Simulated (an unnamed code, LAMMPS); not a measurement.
# How settings change the result for amorphous Al2O3 (155 atoms), part 3 of 3

Aim: see how far forces, energy, pressure and gap of amorphous Al2O3 (155 atoms) move when the settings change, and what each change costs. A setting counts as converged where the r.m.s. difference of forces stays under 1 % of the r.m.s. force.

unnamed code; Kohn-Sham DFT, PBE, PAW (set soft_2), plane waves.

The cell: 62 Al and 93 O. The quench rate of 20 K/ps is orders of magnitude faster than experiment. The network of bonds at the start is that of the classical potential that made the cell. Only the Γ point is sampled in the main run, in a cell whose shortest periodic width is 12 Å.

So far. Step 7 (Functional HSE06): Forces differ from the reference by 94 meV/Å r.m.s., 22 % of their size; the pressure by -5.2 GPa and the gap by +1.6 eV. It took 3.7 min and 16 cycles; the reference's time can't be set against it, since the two runs asked for unlike analyses. Step 8 (A run with a doubtful setting): The change made on purpose: crystal.atoms[86].position = [0.49239741, 0.2876, 0.02209].

## 10. The reference in detail

The comparisons rest on this run, so its electronic structure is set out here.

Neighbours are counted within 2.23 Å (O-Al).

Length of the force by element and coordination:

| element | coordination | atoms | mean length of the force (eV/Å) | spread | least | most |
| --- | --- | --- | --- | --- | --- | --- |
| Al | all | 62 | 0.529 | 0.273 | 0.106 | 1.24 |
| Al | 4 | 52 | 0.508 | 0.254 | 0.131 | 1.24 |
| Al | 5 | 10 | 0.638 | 0.335 | 0.106 | 1.16 |
| O | all | 93 | 0.757 | 0.344 | 0.159 | 1.74 |
| O | 2 | 23 | 0.946 | 0.350 | 0.345 | 1.74 |
| O | 3 | 68 | 0.697 | 0.320 | 0.159 | 1.67 |
| O | 4 | 2 | 0.600 | 0.245 | 0.354 | 0.845 |

Löwdin charges by element and coordination (they lack the spilled electrons, 0.041 e an atom on average):

| element | coordination | atoms | mean charge (e) | spread | least | most |
| --- | --- | --- | --- | --- | --- | --- |
| Al | all | 62 | 1.38 | 0.0266 | 1.30 | 1.44 |
| Al | 4 | 52 | 1.38 | 0.0204 | 1.33 | 1.44 |
| Al | 5 | 10 | 1.34 | 0.0211 | 1.30 | 1.37 |
| O | all | 93 | -0.850 | 0.0185 | -0.894 | -0.796 |
| O | 2 | 23 | -0.873 | 0.0154 | -0.894 | -0.844 |
| O | 3 | 68 | -0.843 | 0.0112 | -0.863 | -0.796 |
| O | 4 | 2 | -0.816 | 0.002 | -0.818 | -0.814 |

Density of states as counts of states in windows of 1 eV (from the Fermi level), total and the larger projections:

| from (eV) | to (eV) | total | O p | Al p | Al s |
| --- | --- | --- | --- | --- | --- |
| -10 | -9 | 0.0 | 0.0 | 0.0 | 0.0 |
| -9 | -8 | 1.1 | 0.8 | 0.1 | 0.2 |
| -8 | -7 | 49.6 | 37.5 | 3.4 | 7.5 |
| -7 | -6 | 57.5 | 44.4 | 6.5 | 5.0 |
| -6 | -5 | 82.2 | 66.7 | 10.1 | 3.1 |
| -5 | -4 | 93.4 | 80.7 | 9.1 | 1.6 |
| -4 | -3 | 99.7 | 90.9 | 5.8 | 0.7 |
| -3 | -2 | 96.0 | 90.3 | 3.3 | 0.4 |
| -2 | -1 | 65.2 | 61.9 | 2.0 | 0.1 |
| -1 | 0 | 11.8 | 11.2 | 0.4 | 0.0 |
| 0 | 1 | 1.5 | 1.4 | 0.1 | 0.0 |
| 1 | 2 | 0.0 | 0.0 | 0.0 | 0.0 |
| 2 | 3 | 2.0 | 0.0 | 0.1 | 1.2 |
| 3 | 4 | 0.1 | 0.0 | 0.0 | 0.0 |
| 4 | 5 | 12.1 | 1.6 | 4.2 | 3.1 |

With fixed occupations the program's Fermi level is the highest filled level; weight inside the gap is the broadening of levels at its edges.

Between -21 and -10 eV lie 186 more states.

The levels nearest the highest filled one (over half full), pooled over k-points and spins:

| level less the highest filled one (eV) | occupation |
| --- | --- |
| -0.974 | 2 |
| -0.799 | 2 |
| -0.683 | 2 |
| -0.268 | 2 |
| -0.254 | 2 |
| 0 | 2 |
| 2.72 | 0 |
| 4.09 | 0 |
| 4.23 | 0 |
| 4.28 | 0 |
| 4.42 | 0 |
| 4.57 | 0 |

Valence density in the ab plane at fractional z = 0.007, with atoms of Al and O within 0.2 Å of it. It is the smooth field of the valence electrons, not physical close to the nuclei.

Values in e/Å³, 13 rows by 16 columns, each cell a mean:
```
0.1 0.1 0.1 0.1 0.5 1.7 0.4 0.1 0.1 0.1 0.1 0.5 2.1 0.6 0.1 0.1
0.1 0.2 0.2 0.1 1.0 4.0 0.9 0.2 2.6 2.5 0.2 0.3 1.2 0.5 0.1 0.1
0.3 0.1 0.1 0.1 0.1 0.3 0.3 0.3 1.8 1.8 0.2 0.4 0.6 0.1 0.2 0.6
0.4 0.2 0.9 0.6 0.1 0.9 2.3 0.4 0.1 0.1 0.2 3.0 3.6 0.3 0.2 0.8
0.0 0.2 1.5 1.2 0.2 0.7 1.9 0.3 0.1 0.1 0.1 0.6 0.6 0.1 0.0 0.1
0.1 0.1 0.2 0.2 0.4 0.4 0.1 0.2 0.9 0.5 0.1 0.1 0.1 0.0 0.0 0.0
0.1 0.2 0.1 0.3 3.2 3.5 0.3 0.4 4.1 2.1 0.1 0.1 0.1 0.1 0.1 0.1
0.1 0.2 0.1 0.1 0.9 1.0 0.2 0.1 0.5 0.3 0.1 0.1 0.1 0.3 0.8 0.4
0.5 1.2 0.3 0.1 0.2 0.1 0.3 1.7 1.2 0.2 0.7 1.3 0.3 0.2 0.4 0.2
0.2 0.6 0.2 0.1 0.3 0.2 0.3 3.0 2.0 0.2 0.4 0.9 0.3 0.1 0.1 0.1
0.1 0.1 0.2 0.4 0.2 0.1 0.1 0.3 0.2 0.1 0.1 0.1 0.4 1.4 0.5 0.1
0.3 0.1 0.9 3.9 1.0 0.1 0.3 0.5 0.2 0.2 0.4 0.2 0.5 1.6 0.6 0.2
0.1 0.1 0.4 1.4 0.5 0.1 0.2 0.2 0.1 0.1 0.3 0.2 0.2 0.1 0.1 0.1
```
Columns run along a (12.3 Å), rows up along b (12.3 Å). Atoms in or near the plane, at fractional coordinates: Al at (0.11, 0.79), Al at (0.83, 0.28), Al at (0.18, 0.23), Al at (0.86, 0.82), Al at (0.02, 0.44), O at (0.55, 0.85), O at (0.48, 0.29), O at (0.33, 0.90), O at (0.31, 0.48), O at (0.54, 0.50), O at (0.75, 0.72).

ELF in the ab plane at fractional z = 0.007, with atoms of Al and O within 0.2 Å of it. It is the smooth field of the valence electrons, not physical close to the nuclei.

Ten even steps from '0' (0.00) to '9' (0.83), each cell a mean:
```
11000001136885200000000138999730011
00122100279999610267630059999961000
01355310289779722799983027999841000
11233210158999514985796102343100122
63000000012332103899984124442001576
97201343100146641245431389998404899
85227998501699995100001598599613799
41149999722798896100000489998401467
00037999721489984100000147764100011
00002565211113431233210001110000000
01222110267752014799861001211000000
13564213898897116976982013431000000
00353103896698215998982012320024430
00011001589997201478741000000378871
13664100134421122221001443101589872
48998410011000488886106998731256531
58999610134411798799317999950001100
25787100245531598897215899830000000
00131000023210258985101243224553100
11111345420000112211000000169997311
55312799973002465200233321389999412
55313896897214789721356641279998312
22102899996114677621257730013343101
11000367641111233200124312453100001
```
Columns run along a (12.3 Å), rows up along b (12.3 Å). Atoms in or near the plane, at fractional coordinates: Al at (0.11, 0.79), Al at (0.83, 0.28), Al at (0.18, 0.23), Al at (0.86, 0.82), Al at (0.02, 0.44), O at (0.55, 0.85), O at (0.48, 0.29), O at (0.33, 0.90), O at (0.31, 0.48), O at (0.54, 0.50), O at (0.75, 0.72).

Mean Löwdin charges: Al +1.38, O -0.85 e (they miss 0.85 % of the electrons, so they add up to more than the cell's charge). The largest share in the top eV of filled states is O p (96 % of the projected weight), and in the lowest eV of empty states Al s (63 % of the projected weight).

## 11. Structure statistics

Bonds and neighbours are counted at the geometry of the runs.

Density 2.85 g/cm³, 11.89 Å³ an atom.

Pair distribution functions g(r), in bins of 0.2 Å:

| r (Å) | total | O-O | O-Al | Al-Al |
| --- | --- | --- | --- | --- |
| 1.60 | 0.56 | 0.00 | 1.18 | 0.00 |
| 1.80 | 3.96 | 0.00 | 8.25 | 0.00 |
| 2.00 | 0.36 | 0.00 | 0.75 | 0.00 |
| 2.20 | 0.05 | 0.00 | 0.10 | 0.00 |
| 2.40 | 0.15 | 0.28 | 0.09 | 0.00 |
| 2.60 | 0.79 | 1.83 | 0.21 | 0.22 |
| 2.80 | 1.62 | 3.58 | 0.32 | 1.13 |
| 3.00 | 1.68 | 2.65 | 0.43 | 3.24 |
| 3.20 | 1.23 | 0.96 | 0.78 | 3.15 |
| 3.40 | 0.88 | 0.62 | 0.91 | 1.40 |
| 3.60 | 0.93 | 0.56 | 1.37 | 0.41 |
| 3.80 | 0.89 | 0.46 | 1.35 | 0.50 |
| 4.00 | 0.92 | 0.50 | 1.33 | 0.64 |
| 4.20 | 1.11 | 0.48 | 1.69 | 0.84 |
| 4.40 | 1.06 | 0.74 | 1.45 | 0.61 |
| 4.60 | 1.08 | 0.96 | 1.25 | 0.92 |
| 4.80 | 0.91 | 1.24 | 0.67 | 0.90 |
| 5.00 | 0.91 | 1.45 | 0.49 | 0.95 |
| 5.20 | 1.04 | 1.48 | 0.65 | 1.22 |
| 5.40 | 1.07 | 1.46 | 0.73 | 1.20 |
| 5.60 | 1.00 | 1.14 | 0.75 | 1.40 |
| 5.80 | 1.06 | 0.98 | 1.06 | 1.28 |
| 6.00 | 0.96 | 0.72 | 1.15 | 0.94 |

Bonds by pair of elements; cutoffs follow the first minimum of g(r), held within bounds set by covalent radii, and pairs that aren't listed don't count as bonded:

| pair A-B | cutoff (Å) | bonds | mean length (Å) | spread (Å) | shortest (Å) | B about A | A about B |
| --- | --- | --- | --- | --- | --- | --- | --- |
| O-Al | 2.23 | 258 | 1.79 | 0.085 | 1.64 | 2.77 | 4.16 |

How many atoms have how many bonded neighbours:

| element | mean | 2 | 3 | 4 | 5 |
| --- | --- | --- | --- | --- | --- |
| Al | 4.16 | 0 | 0 | 52 | 10 |
| O | 2.77 | 23 | 68 | 2 | 0 |

Oxygen atoms by the number of network formers (Si, P, Ge, B, Al, As, Ga) bound to them:

| network formers bound to O | O atoms | per cent |
| --- | --- | --- |
| 0 | 0 | 0 |
| 1 | 0 | 0 |
| 2 | 23 | 24.7 |
| 3 | 68 | 73.1 |
| 4 | 2 | 2.2 |

Network units: each former by its oxygen neighbours and how many of them bridge to another former:

| former | O neighbours | bridging O | atoms |
| --- | --- | --- | --- |
| Al | 4 | 4 | 52 |
| Al | 5 | 5 | 10 |

Rings of the network by King's shortest-path rule, up to 12 atoms, one path for each pair of neighbours; H, halogens, alkali and alkaline-earth atoms are left out, and the last column divides by all other atoms, bonded or not:

| ring size (atoms) | rings | per network atom |
| --- | --- | --- |
| 4 | 15 | 0.097 |
| 6 | 55 | 0.355 |
| 8 | 92 | 0.594 |
| 10 | 42 | 0.271 |
| 12 | 11 | 0.071 |

First main peaks of g(r), for some of the pairs, lie near 2.8 Å (O-O), 1.8 Å (O-Al) and 3.1 Å (Al-Al). By these cutoffs 84 % of Al atoms have 4 and 73 % of O atoms have 3 bonded neighbours. 25 % of the oxygens bridge two formers (Al) and 0 % are non-bridging; 73 % join three; 2 % join four. The commonest Al unit has 4 oxygens, 4 of them shared with other formers (52 of 62 atoms). Rings of 8 atoms are the most common (43 % of those counted); sizes run from 4 to 12, where the search stops.

A closer look about Al41, picked at random: 16 atoms, nearest first, numbered in the order of the input, with positions taken from that point.

| atom | x | y | z | distance (Å) | bonds | Löwdin charge (e) | Fx | Fy | Fz (eV/Å) |
| --- | --- | --- | --- | --- | --- | --- | --- | --- | --- |
| Al41 | 0.00 | 0.00 | 0.00 | 0.00 | 4 | 1.34 | -0.14 | -0.08 | -0.32 |
| O149 | 0.08 | -1.53 | -0.74 | 1.70 | 2 | -0.87 | 0.43 | -0.50 | 0.35 |
| O107 | -1.09 | 0.49 | 1.29 | 1.76 | 3 | -0.86 | -0.17 | -0.02 | -0.02 |
| O145 | -0.93 | 0.83 | -1.35 | 1.84 | 3 | -0.84 | 0.12 | 0.32 | 0.48 |
| O103 | 1.57 | 0.94 | -0.31 | 1.85 | 3 | -0.83 | 0.09 | -0.35 | 0.10 |
| O123 | 1.05 | -0.61 | 1.91 | 2.26 | 3 | -0.84 | -0.35 | 0.52 | 0.00 |
| Al53 | -0.61 | -0.48 | 2.67 | 2.78 | 4 | 1.40 | 0.27 | 0.20 | 0.17 |
| Al60 | 1.54 | 2.42 | 0.66 | 2.94 | 4 | 1.39 | -0.15 | 0.08 | -0.46 |
| Al3 | 2.30 | 0.37 | -1.84 | 2.97 | 4 | 1.40 | -0.39 | -0.30 | 0.01 |
| Al62 | -0.01 | 2.29 | -1.97 | 3.02 | 4 | 1.36 | 0.15 | 0.02 | -0.01 |
| Al16 | -1.95 | -0.22 | -2.35 | 3.06 | 4 | 1.42 | 0.88 | -0.19 | 0.14 |
| O73 | 0.23 | 3.17 | -0.34 | 3.19 | 3 | -0.83 | -0.10 | -0.01 | 0.13 |
| Al5 | 2.67 | -1.16 | 1.50 | 3.27 | 4 | 1.39 | -0.08 | -0.10 | 0.38 |
| Al50 | -0.46 | -2.68 | -1.85 | 3.29 | 4 | 1.37 | -0.06 | 0.63 | -0.20 |
| Al58 | -2.41 | 1.64 | 1.59 | 3.32 | 4 | 1.39 | -0.60 | 0.37 | -0.37 |
| O99 | 1.09 | 1.09 | -2.95 | 3.33 | 3 | -0.84 | 0.27 | 0.48 | 0.33 |

The column of bonds counts only the pairs O-Al within 2.23 Å; other neighbours, such as metal atoms beside each other in a compound, aren't counted, and periodic images can show an atom twice.

## 12. Results

* free energy per atom: -556.7907 eV/atom
* pressure: 6.083 GPa
* r.m.s. force component: 0.4307 eV/Å
* gap (highest filled to lowest empty level): 2.717 eV
* wall time of the 6 DFT runs: 7.9 min

In words: Tightening the reference moves its forces by 0.15 % with a cutoff of 600 eV and 0.32 % with the k-mesh 2×2×2, within the tolerance. Among the changes of functional, dispersion, potentials or spin set against this reference, functional HSE06 moves the forces most, by 94 meV/Å r.m.s. (22 %). The gap changes by +1.64 eV with HSE06.

Between filled and empty levels lie 2.72 eV (at Γ alone); a semilocal functional tends to put such gaps too low. In a disordered cell it changes from sample to sample, and tail or defect levels can set it. Counting bonds as in the table, 84 % of Al atoms have 4 and 73 % of O atoms have 3 bonded neighbours. 25 % of the oxygens bridge two formers (Al) and 0 % are non-bridging; 73 % join three; 2 % join four.

What to keep in mind: The geometry was minimised with a classical potential after classical dynamics and isn't relaxed at this level: its force components are 0.43 eV/Å r.m.s. The stress is far from hydrostatic: its diagonal is 7.7, 6.0, 4.5 GPa, compression counted positive. The pressure of 6.1 GPa belongs to a cell and atoms that aren't relaxed at this level.

Calculation beside experiment:

| quantity | measured | this cell | difference | method of the measurement |
| --- | --- | --- | --- | --- |
| number of O about Al | 4.73 | 4.16 | -12.0 % | 27Al MAS NMR |

The cell differs from the measured neighbour counts by up to 12.0 %. The network comes from the model that made the cell; DFT did not move the atoms, so distances and counts test that model. Our coordination numbers hang on a cutoff, and experiments count neighbours in their own ways.

Measured cost of this study's runs, whether or not they are used above (Al2O3, 155 atoms), on shared hosts:

| program | run | level | k-mesh | cutoff | hardware | wall time |
| --- | --- | --- | --- | --- | --- | --- |
| unnamed code | SCF and DOS | PBE | 1×1×1 | 420 eV | 4 threads of AMD EPYC 9B45 (Zen 5) | 15 s |
| unnamed code | SCF and DOS | PBE | 2×2×2 | 420 eV | 4 threads of AMD EPYC 9B45 (Zen 5) | 2.3 min |
| unnamed code | SCF and DOS | PBE+D4 | 1×1×1 | 420 eV | 4 threads of AMD EPYC 9B45 (Zen 5) | 16 s |
| unnamed code | SCF and DOS | PBE | 1×1×1 | 600 eV | 4 threads of AMD EPYC 9B45 (Zen 5) | 21 s |
| unnamed code | SCF and DOS | HSE06 | 1×1×1 | 420 eV | 4 threads of AMD EPYC 9B45 (Zen 5) | 3.7 min |

[Logs are printed without paths, hosts, clocks, repeated set-up lines and the standing remarks that a program may print on its own settings, such as how far it seeks lower states.]

[Hosts, paths, dates, database ids (printed as entryN), source tags and the programs' standing remarks are cut or masked in the printed files.]
